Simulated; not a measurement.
## Scatterers in a Ga chain started as a zigzag

Wanted: T(E), conductance and thermopower of the chain with each of a few defects.

Program: an electronic-structure code. Level of theory: DFT PBE, plane waves, PAW; relaxation of a chain's period, in the first sound run; inputs show where later runs differ. Results are calculated unless marked as measured.

## 1. The structure

The cell holds 2 atoms: 2 Ga. Its edges and angles: a = 9.000 Å, b = 7.500 Å, c = 4.093 Å, α = 90.0°, β = 90.0°, γ = 90.0°. Vacuum lies along a and b. The structure's axis is c.

## 2. Relaxation of atoms and period

Band widths follow the bond lengths, so the chain is relaxed first. The atoms and the third cell vector are free; the box across stays fixed as vacuum. Moments are seeded so that a magnetic state can form if it lies lower. A Fermi-Dirac smearing is set since the result may be a metal. The pressure printed is a third of the stress's trace over the whole box, vacuum included; only the stress along the axis is relaxed.

Contents of input.yaml:

```yaml
crystal:
  lattice:
    - [9.0, 0.0, 0.0]
    - [0.0, 7.5, 0.0]
    - [0.0, 0.0, 4.0933450405]
  atoms:
    - { symbol: Ga, position: [0.439542495, 0.5, 0.0], spin: 0.5 }
    - { symbol: Ga, position: [0.560457505, 0.5, 0.5], spin: 0.5 }
magnetization:
  spin_polarized: true
kpoints:
  mp_grid: { grid: [1, 1, 20] }
scf:
  occupations: { method: fermi_dirac, width: 0.05 }
hamiltonian:
  xc: pbe
relax:
  cell: { fix: [a, b, alpha, beta, gamma] }
  max_steps: 60
```

Command:

```
dft run input.yaml --threads 4 --pin off --max-ram 8192MiB --backend cpu --events-out ev --progress --plain --runs-dir out
```

Numbers of over 12 decimals in the logs are rounded to 6 here.

Log:

```text
Engine: dft, x86_64-unknown-linux-gnu
Pseudopotentials: kind: paw
Pseudopotential: Ga, paw, valence charge 13, recommended cutoff 420 eV (normal), Ga.paw
Functional definition: PBE
  parameter kappa = 0.804
  parameter beta = 0.066725
  exchange = pbe_x(kappa = kappa, mu = beta*pi^2/3)
  correlation = pbe_c(beta = beta)
Crystal: 2 atoms, lattice volume = 276.301 Å³
Basis set: ecut = 420 eV, 5407 PW (Γ), exchange–correlation on 128×108×60 points (8 copies of the dense FFT grid, shifted against one another)
Bands: 18, of which v1, the nominal top of the filled ones, is band 13 counted from 1 (12 counted from 0)
Symmetry: 8 space group operations
Space group: Pmma (ITA 51), of the structure as read, at distance tolerance 6.5e-5 Å
Magnetic group: BNS 51.289 (UNI 387), of the structure as read, at distance tolerance 6.5e-5 Å
k-points: 11 of 20
Non-local potential: Ga, projectors of the file, l = 0: 2, l = 1: 2, l = 2: 3, l = 3: 1
PAW form: soft (Blöchl's): semilocal exchange-correlation on the pseudo side does not see the compensation charge
PAW one-centre angular grid: Ga, 590 points (default); XC on 64 Gauss nodes
Initial density: superposition of atomic densities (neutral atoms: chi_scale 0, normalization atom)
Starting moments: Σ|m| = 1 μB on 2 of 2 sites
Initial wavefunctions: pseudopotential atomic-orbital guess
Functional: x = pbe(κ = 0.804, μ = 0.219515), c = pbe(β = 0.066725)
iter 1 solved again at ethr=3.09e-3 eV; its pass at ethr=3.10e-3 eV (dr2=8.03e-1 eV) is discarded
SCF iter   1: F=—  HF=-7563.608619 eV  |F-HF|=—  |Δ(HF+E_count)|=         —  Δρ=2.17e-2 (↑2.17e-2 ↓1.98e-2)  dr2=8.10e-1  dr2_m=9.88e-1  M=0.205 μB ∫|m|=0.205 μB  β_m=0.30  ethr=3.09e-3  ⟨swp⟩=1.0  Hψ=2565  notcnv=0
preconditioner: auto → LDOS  [metal: Δε(μ)=0.066 eV  Ē_g=15.480 eV  σ=0.050 eV  W_gap=0.32  n_scr=30 (ndim 8)  ℏωp=11.4 eV  f_vac=0.657  D(μ)=2.87/eV (n_scr^D=8)]
spin=Collinear: LDOS preconditioning applied to the charge; magnetization (m = ρ↑ − ρ↓) channel mixes plain (no charge-response kernel on spin).
SCF iter   2: F=—  HF=-7563.509885 eV  |F-HF|=—  |Δ(HF+E_count)|=   9.87e-2  Δρ=1.47e-2 (↑1.47e-2 ↓1.43e-2)  dr2=3.47e-1  dr2_m=4.93e-1  M=0.187 μB ∫|m|=0.187 μB  β_m=0.30  ethr=3.09e-3  ⟨swp⟩=2.0  Hψ=494  notcnv=0
SCF iter   3: F=—  HF=-7563.433921 eV  |F-HF|=—  |Δ(HF+E_count)|=   7.60e-2  Δρ=1.04e-2 (↑9.63e-3 ↓1.04e-2)  dr2=3.87e-2  dr2_m=2.50e-1  M=0.123 μB ∫|m|=0.123 μB  β_m=0.30  ethr=1.34e-3  ⟨swp⟩=2.5  Hψ=588  notcnv=0
SCF iter   4: F=—  HF=-7563.445788 eV  |F-HF|=—  |Δ(HF+E_count)|=   1.19e-2  Δρ=7.21e-3 (↑7.21e-3 ↓6.90e-3)  dr2=5.84e-3  dr2_m=1.25e-1  M=0.097 μB ∫|m|=0.097 μB  β_m=0.30  ethr=1.49e-4  ⟨swp⟩=3.3  Hψ=907  notcnv=0
SCF iter   5: F=—  HF=-7563.452396 eV  |F-HF|=—  |Δ(HF+E_count)|=   6.61e-3  Δρ=5.01e-3 (↑5.01e-3 ↓4.96e-3)  dr2=1.92e-3  dr2_m=6.26e-2  M=0.083 μB ∫|m|=0.083 μB  β_m=0.30  ethr=2.25e-5  ⟨swp⟩=2.6  Hψ=626  notcnv=0
SCF iter   6: F=—  HF=-7563.456028 eV  |F-HF|=—  |Δ(HF+E_count)|=   3.63e-3  Δρ=3.56e-3 (↑3.48e-3 ↓3.56e-3)  dr2=2.00e-4  dr2_m=3.13e-2  M=0.072 μB ∫|m|=0.072 μB  β_m=0.30  ethr=7.38e-6  ⟨swp⟩=2.2  Hψ=654  notcnv=0
SCF iter   7: F=—  HF=-7563.457842 eV  |F-HF|=—  |Δ(HF+E_count)|=   1.81e-3  Δρ=2.51e-3 (↑2.51e-3 ↓2.46e-3)  dr2=1.58e-5  dr2_m=1.56e-2  M=0.063 μB ∫|m|=0.063 μB  β_m=0.30  ethr=7.70e-7  ⟨swp⟩=2.5  Hψ=754  notcnv=0
Mixer restart at iter 7: flushing history
spin-set hold released at iteration 7 (site moments contracting): the magnetisation degrees of freedom join the quasi-Newton model from the next iteration; the mixer history was flushed
SCF iter   8: F=—  HF=-7563.458769 eV  |F-HF|=—  |Δ(HF+E_count)|=   9.27e-4  Δρ=1.77e-3 (↑1.77e-3 ↓1.74e-3)  dr2=8.76e-6  dr2_m=7.82e-3  M=0.055 μB ∫|m|=0.055 μB  β_m=0.65  ethr=6.09e-8  ⟨swp⟩=2.0  Hψ=684  notcnv=0
SCF iter   9: F=—  HF=-7563.459939 eV  |F-HF|=—  |Δ(HF+E_count)|=   1.17e-3  Δρ=7.25e-5 (↑7.08e-5 ↓7.25e-5)  dr2=4.69e-7  dr2_m=1.29e-5  M=0.027 μB ∫|m|=0.028 μB  β_m=0.82  ethr=3.37e-8  ⟨swp⟩=2.4  Hψ=756  notcnv=0
SCF iter  10: F=—  HF=-7563.460001 eV  |F-HF|=—  |Δ(HF+E_count)|=   6.20e-5  Δρ=4.88e-5 (↑4.64e-5 ↓4.88e-5)  dr2=1.21e-7  dr2_m=5.73e-6  M=0.019 μB ∫|m|=0.020 μB  β_m=0.91  ethr=1.80e-9  ⟨swp⟩=3.0  Hψ=760  notcnv=0
SCF iter  11: F=—  HF=-7563.460055 eV  |F-HF|=—  |Δ(HF+E_count)|=   5.44e-5  Δρ=2.09e-5 (↑2.09e-5 ↓1.84e-5)  dr2=3.62e-7  dr2_m=8.33e-7  M=0.008 μB ∫|m|=0.008 μB  β_m=0.96  ethr=3.85e-10  ⟨swp⟩=5.6  Hψ=1535  notcnv=0
SCF iter  12: F=—  HF=-7563.460064 eV  |F-HF|=—  |Δ(HF+E_count)|=   8.63e-6  Δρ=1.37e-5 (↑1.20e-5 ↓1.37e-5)  dr2=5.77e-7  dr2_m=1.84e-7  M=0.004 μB ∫|m|=0.004 μB  β_m=0.79  ethr=4.66e-10  ⟨swp⟩=3.5  Hψ=891  notcnv=0
SCF iter  13: F=—  HF=-7563.460065 eV  |F-HF|=—  |Δ(HF+E_count)|=   1.65e-6  Δρ=2.69e-6 (↑2.69e-6 ↓2.49e-6)  dr2=1.11e-8  dr2_m=1.34e-8  M=0.001 μB ∫|m|=0.001 μB  β_m=0.89  ethr=3.85e-10  ⟨swp⟩=2.0  Hψ=1531  notcnv=0
SCF iter  14: F=—  HF=-7563.460066 eV  |F-HF|=—  |Δ(HF+E_count)|=   1.34e-7  Δρ=3.81e-7 (↑3.81e-7 ↓2.86e-7)  dr2=9.50e-10  dr2_m=1.59e-10  M=0.000 μB ∫|m|=0.000 μB  β_m=0.79  ethr=4.28e-11  ⟨swp⟩=4.0  Hψ=1129  notcnv=0
SCF iter  15: F=-7563.460066 eV  HF=-7563.460066 eV  |F-HF|=3.27e-11  |Δ(HF+E_count)|=   1.20e-9  Δρ=6.71e-8 (↑5.02e-8 ↓6.71e-8)  dr2=2.43e-11  dr2_m=5.56e-12  M=0.000 μB ∫|m|=0.000 μB  ethr=3.65e-12  ⟨swp⟩=3.0  Hψ=912  notcnv=0
WARN: the starting moments were not kept: the SCF closed with an absolute magnetisation of 6.3e-6 μB, where they sum to 1 μB in size (2 sites). That is at most 0.1 of that sum. Measured as dr2_m measures the in/out step, that magnetisation stands 2.2e-12 eV from none, at or under the dr2_threshold of 1.0e-7 eV: it is no larger than a step whose dr2_m would equal this threshold. The system may hold no moment; this SCF [...]
SCF 1 converged in 15 iterations: F = -7563.460066 eV  dr2 = 2.43e-11
  greatest PAW one-centre occupation: 0.995 electrons in one spin orbital (limit 2), on the Ga atom at site 1 (counted from 0), in its partial waves of l = 2
relax step   1: F+E_penalty+E_count = -7563.46006553 eV  Δ(F+E_penalty+E_count) = +0.000e0 eV  max|allowed force component| = 8.153e-1 eV/Å  Δτ_max = 0.0000 Å  P = +0.953 GPa  Ω = 276.301 Å³  fix = [a, b, alpha, beta, gamma]  reactions: a +0.586, b +0.134 GPa  (15 SCF iters, dr2 threshold 1.00e-7 eV, accepted)
Crystal: 2 atoms, lattice volume = 281.973 Å³
Basis set: ecut = 420 eV, 5499 PW (Γ), exchange–correlation on 128×108×60 points (8 copies of the dense FFT grid, shifted against one another)
Initial density: handed on by an earlier stage of this run
[...]
relax step  16: F+E_penalty+E_count = -7564.53125962 eV  Δ(F+E_penalty+E_count) = +1.345e-1 eV  max|allowed force component| = 2.459e-1 eV/Å  Δτ_max = 0.0766 Å  P = +1.606 GPa  Ω = 154.514 Å³  energy of the carried Pulay correction = +5.560e-3 eV  fix = [a, b, alpha, beta, gamma]  (11 SCF iters, dr2 threshold 2.00e-7 eV, rejected (line search))
relax step  17: F+E_penalty+E_count = -7564.67632674 eV  Δ(F+E_penalty+E_count) = -1.057e-2 eV  max|allowed force component| = 6.665e-2 eV/Å  Δτ_max = 0.0222 Å  P = -0.364 GPa  Ω = 166.353 Å³  energy of the carried Pulay correction = +4.886e-3 eV  fix = [a, b, alpha, beta, gamma]  reactions: a -0.635, b +0.250 GPa  (10 SCF iters, accepted)
relax step  18: F+E_penalty+E_count = -7564.62060499 eV  Δ(F+E_penalty+E_count) = +5.572e-2 eV  max|allowed force component| = 5.930e-1 eV/Å  Δτ_max = 0.0828 Å  P = +1.153 GPa  Ω = 159.583 Å³  energy of the carried Pulay correction = +5.267e-3 eV  fix = [a, b, alpha, beta, gamma]  (8 SCF iters, dr2 threshold 2.00e-7 eV, rejected (line search))
relax step  19: F+E_penalty+E_count = -7564.68361802 eV  Δ(F+E_penalty+E_count) = -7.291e-3 eV  max|allowed force component| = 4.964e-2 eV/Å  Δτ_max = 0.0116 Å  P = -0.072 GPa  Ω = 163.718 Å³  energy of the carried Pulay correction = +5.033e-3 eV  fix = [a, b, alpha, beta, gamma]  reactions: a -0.589, b +0.252 GPa  (9 SCF iters, accepted)
relax step  20: F+E_penalty+E_count = -7564.68398610 eV  Δ(F+E_penalty+E_count) = -3.681e-4 eV  max|allowed force component| = 1.546e-2 eV/Å  Δτ_max = 0.0086 Å  P = -0.065 GPa  Ω = 163.996 Å³  energy of the carried Pulay correction = +5.018e-3 eV  fix = [a, b, alpha, beta, gamma]  reactions: a -0.422, b +0.250 GPa  (6 SCF iters, dr2 threshold 1.54e-7 eV, accepted)
relax step  21: F+E_penalty+E_count = -7564.68402198 eV  Δ(F+E_penalty+E_count) = -3.588e-5 eV  max|allowed force component| = 2.347e-3 eV/Å  Δτ_max = 0.0023 Å  P = -0.072 GPa  Ω = 163.953 Å³  energy of the carried Pulay correction = +5.020e-3 eV  fix = [a, b, alpha, beta, gamma]  reactions: a -0.467, b +0.251 GPa  (6 SCF iters, dr2 threshold 1.49e-8 eV, accepted)
Basis set: ecut = 420 eV, 3183 PW (Γ), exchange–correlation on 128×108×36 points (8 copies of the dense FFT grid, shifted against one another)
Initial wavefunctions: pseudopotential atomic-orbital guess (no wavefunctions were taken with the density)
iter 1 solved again at ethr=2.28e-7 eV; its pass at ethr=3.10e-3 eV (dr2=5.93e-5 eV) is discarded
SCF iter   1: F=—  HF=-7564.682042 eV  |F-HF|=—  |Δ(HF+E_count)|=         —  Δρ=7.79e-5 (↑7.79e-5 ↓7.79e-5)  dr2=1.22e-5  dr2_m=1.27e-11  M=0.000 μB ∫|m|=0.000 μB  β_m=0.30  ethr=2.28e-7  ⟨swp⟩=3.5  Hψ=3156  notcnv=0
spin=Collinear: Resta preconditioning applied to the charge; magnetization (m = ρ↑ − ρ↓) channel mixes plain (no charge-response kernel on spin).
SCF iter   2: F=—  HF=-7564.682041 eV  |F-HF|=—  |Δ(HF+E_count)|=   1.28e-6  Δρ=6.97e-5 (↑6.97e-5 ↓6.97e-5)  dr2=1.16e-5  dr2_m=7.28e-12  M=0.000 μB ∫|m|=0.000 μB  β_m=0.53  ethr=4.69e-8  ⟨swp⟩=2.0  Hψ=616  notcnv=0
SCF iter   3: F=—  HF=-7564.682051 eV  |F-HF|=—  |Δ(HF+E_count)|=   1.05e-5  Δρ=1.12e-5 (↑1.12e-5 ↓1.12e-5)  dr2=2.27e-7  dr2_m=7.27e-13  M=0.000 μB ∫|m|=0.000 μB  β_m=0.52  ethr=4.45e-8  ⟨swp⟩=2.0  Hψ=442  notcnv=0
SCF iter   4: F=—  HF=-7564.682047 eV  |F-HF|=—  |Δ(HF+E_count)|=   4.37e-6  Δρ=1.67e-6 (↑1.67e-6 ↓1.67e-6)  dr2=8.77e-9  dr2_m=8.25e-14  M=0.000 μB ∫|m|=0.000 μB  β_m=0.70  ethr=8.74e-10  ⟨swp⟩=2.0  Hψ=684  notcnv=0
SCF iter   5: F=—  HF=-7564.682047 eV  |F-HF|=—  |Δ(HF+E_count)|=   1.36e-8  Δρ=4.23e-7 (↑4.23e-7 ↓4.22e-7)  dr2=7.35e-10  dr2_m=9.83e-15  M=0.000 μB ∫|m|=0.000 μB  β_m=0.71  ethr=3.37e-11  ⟨swp⟩=2.0  Hψ=686  notcnv=0
SCF iter   6: F=—  HF=-7564.682047 eV  |F-HF|=—  |Δ(HF+E_count)|=  7.28e-11  Δρ=8.64e-8 (↑8.62e-8 ↓8.64e-8)  dr2=2.19e-11  dr2_m=1.06e-15  M=0.000 μB ∫|m|=0.000 μB  β_m=0.74  ethr=2.83e-12  ⟨swp⟩=2.0  Hψ=680  notcnv=0
SCF iter   7: F=-7564.682047 eV  HF=-7564.682047 eV  |F-HF|=9.09e-13  |Δ(HF+E_count)|=  3.46e-11  Δρ=2.36e-8 (↑2.36e-8 ↓2.35e-8)  dr2=1.17e-12  dr2_m=1.67e-16  M=0.000 μB ∫|m|=0.000 μB  ethr=1.00e-12  ⟨swp⟩=5.1  Hψ=1626  notcnv=0
the starting moments were not kept: the SCF closed with an absolute magnetisation of 1.1e-8 μB, where they sum to 1 μB in size (2 sites). That is at most 0.1 of that sum. Measured as dr2_m measures the in/out step, that magnetisation stands 1.2e-17 eV from none, at or under the dr2_threshold of 2.0e-11 eV: it is no larger than a step whose dr2_m would equal this threshold.
SCF 22 converged in 7 iterations: F = -7564.682047 eV  dr2 = 1.17e-12
relax step  22: F+E_penalty+E_count = -7564.68204680 eV  Δ(F+E_penalty+E_count) = +1.975e-3 eV  max|allowed force component| = 2.235e-3 eV/Å  Δτ_max = 0.0000 Å  P = -0.076 GPa  Ω = 163.953 Å³  fix = [a, b, alpha, beta, gamma]  reactions: a -0.469, b +0.248 GPa  stress off target by 6.83e-3 GPa on what of the cell is left free  SCF on the basis re-selected at this cell (its energy is not comparable with the rows above)  (7 SCF iters)
basis re-selected at this cell: Δ(F+E_penalty+E_count) = +1.975e-3 eV, ΔP = -0.004 GPa vs the last step (what re-selecting the basis moved, of the pressure what is left beyond the Pulay correction that the steps carried, after the strain that the cell walked since its last selection, with what the two solves' SCF thresholds leave and, on support functions, any second-order correction that the steps lacked; it is no measure of the basis error at this ecutwfc). The dense FFT grid was sized anew with the basis: this SCF ran on 64×54×18 points, the steps before it on 64×54×30, so part of this shift can come from that change (see relax.cell in the input reference). [rest of the remark cut]
SCF converged after 7 iterations
Magnetization: 0.0000 μB (13.0000 up, 13.0000 down)
Absolute magnetization: 0.0000 μB (∫|ρ↑−ρ↓|, with the PAW one-centre terms)
Spin contamination: 0.0000 ħ² per cell (⟨S²⟩ above its minimum at these occupations)
Per-site moments (μB) at R_I (Å): [(3.728490077200103e-10, 1.001934), (3.7284901221974015e-10, 1.001934)]
Free energy (F): -7564.682047 eV
Harris-Foulkes:  -7564.682047 eV  (|F-HF|=9.09e-13)
Internal energy: -7564.679972 eV  (E = F + TS)
E sigma→0 (E₀):  -7564.681009 eV
Entropy (-TS):   -0.002075 eV (-1.038 meV/atom)
Fermi energy:    -0.985378 eV
--- Per-component energies (eV) ---
  E_band       = -350.080854
  E_kinetic    = 227.968802
  E_local      = -7815.226680  (includes V_loc(G=0)·N_el)
  E_nonlocal   = 843.428739
  E_hartree    = 3658.580667
  E_xc         = -136.920767
  E_vxc        = -113.652915  (∫ρ·V_xc dr)
  E_paw        = -3970.170398  (= ΣΔE_a)
  E_vpaw       = -809.759954  (= ΣTr[D̂ρ^β])
  E_aug_tail   = -0.000214  (compensation charges beyond the density's cutoff)
  E_ewald      = -372.340120
  E_smearing   = -0.002075  (= −TS)
  E_closure    = 0.000000  (closes the sum)
  Σ components = -7564.682047   (vs F -7564.682047, Δ=0.00e0)
--- Forces (eV/Å), atoms counted from 1 ---
  atom   1  Ga     0.00223509     0.00000000    -0.00000000
  atom   2  Ga    -0.00223509    -0.00000000     0.00000000
  max |Σ_I F_I| component: 4.34e-19 eV/Å
--- Stress (GPa, compression-positive) ---
       -0.469278       0.000000       0.000000
        0.000000       0.248058      -0.000000
        0.000000      -0.000000      -0.006830
  P = ⅓ Tr σ = -0.0760 GPa (-0.760 kbar)
--- Relaxed structure (21 steps of the walk, 19 accepted, 1 SCFs on fresh bases) ---
  F+E_penalty+E_count = -7564.68204680 eV   max|allowed force component| = 2.235e-3 eV/Å   (the final SCF, on the basis selected at the relaxed cell)
  cell:  # Å, volume = 163.9528 Å³
    - [9.0, 0, 0]
    - [0, 7.5, 0]
    - [0, 0, 2.428930]
  atoms:
    - { symbol: Ga, position: [0.362015, 0.5, 0] }
    - { symbol: Ga, position: [0.637985, 0.5, 0.5] }
```

It took 86 s on 4 threads of Intel Xeon Platinum 8259CL at 2.50GHz (Skylake/Cascade Lake), shared host; peak memory 0.63 GiB.

Step by step:

```csv
step,energy less that of the first step (eV),largest force component (eV/Å),pressure (GPa),volume (Å³)
1,0.0000,0.8153,0.95,276.30
2,-0.0941,0.4647,0.56,281.97
3,-0.1516,0.0109,0.06,288.88
4,-0.1525,0.0221,0.05,287.13
5,-0.1567,0.0640,0.01,284.57
6,-0.1708,0.0436,-0.07,281.10
7,-0.1872,0.0440,-0.06,276.01
8,-0.2564,0.0597,-0.15,262.52
9,-0.3404,0.1006,-0.25,249.05
10,-0.4282,0.2401,-0.38,235.62
11,-0.5188,0.2875,-0.09,222.14
12,-0.6538,0.3671,-0.17,208.42
13,-0.8881,0.3680,-0.30,194.94
14,-1.1251,0.2915,-0.38,181.46
15,-1.2057,0.0647,-0.35,167.98
16,-1.0712,0.2459,1.61,154.51
17,-1.2163,0.0666,-0.36,166.35
18,-1.1605,0.5930,1.15,159.58
19,-1.2236,0.0496,-0.07,163.72
20,-1.2239,0.0155,-0.06,164.00
21,-1.2240,0.0023,-0.07,163.95
22*,-1.2220,0.0022,-0.08,163.95
```

Relaxation steps marked * repeat the geometry before them on a plane-wave basis chosen anew for their cell, so energy and pressure can jump there. Relaxation steps 16, 18 were tried and not accepted.

Forces are held to the 8 operations that the run works with; a distortion that breaks them can't arise in this run.

```csv
cell as run,before,after,change
c (Å),4.093,2.429,-40.7 %
```

The atoms that moved most (Å, along periodic axes as changes of fractional coordinates times the final cell, across vacuum about the mean position):

```csv
atom,dx,dy,dz,length
Ga1,-0.698,0.000,0.000,0.698
Ga2,0.698,0.000,0.000,0.698
```

Final coordinates:

```xyz
2
Lattice="9.0000 0.0000 0.0000 0.0000 7.5000 0.0000 0.0000 0.0000 2.4289" Properties=species:S:1:pos:R:3
Ga    3.2581    3.7500    0.0000
Ga    5.7419    3.7500    1.2145
```

Numbers from this step:

```yaml
energy_at_zero_smearing: -7564.6810 eV
cell_length_along_the_wire: 2.429 Å
```

The cell's length comes to 2.429 Å with no moment. That is -41 % against the start, more than a small adjustment.

[end of part 1 of 3]

[Logs are printed without paths, hosts, clocks, repeated set-up lines and the standing remarks that a program may print on its own settings, such as how far it seeks lower states.]

[Hosts, paths, dates, database ids (printed as entryN), source tags and the programs' standing remarks are cut or masked in the printed files.]
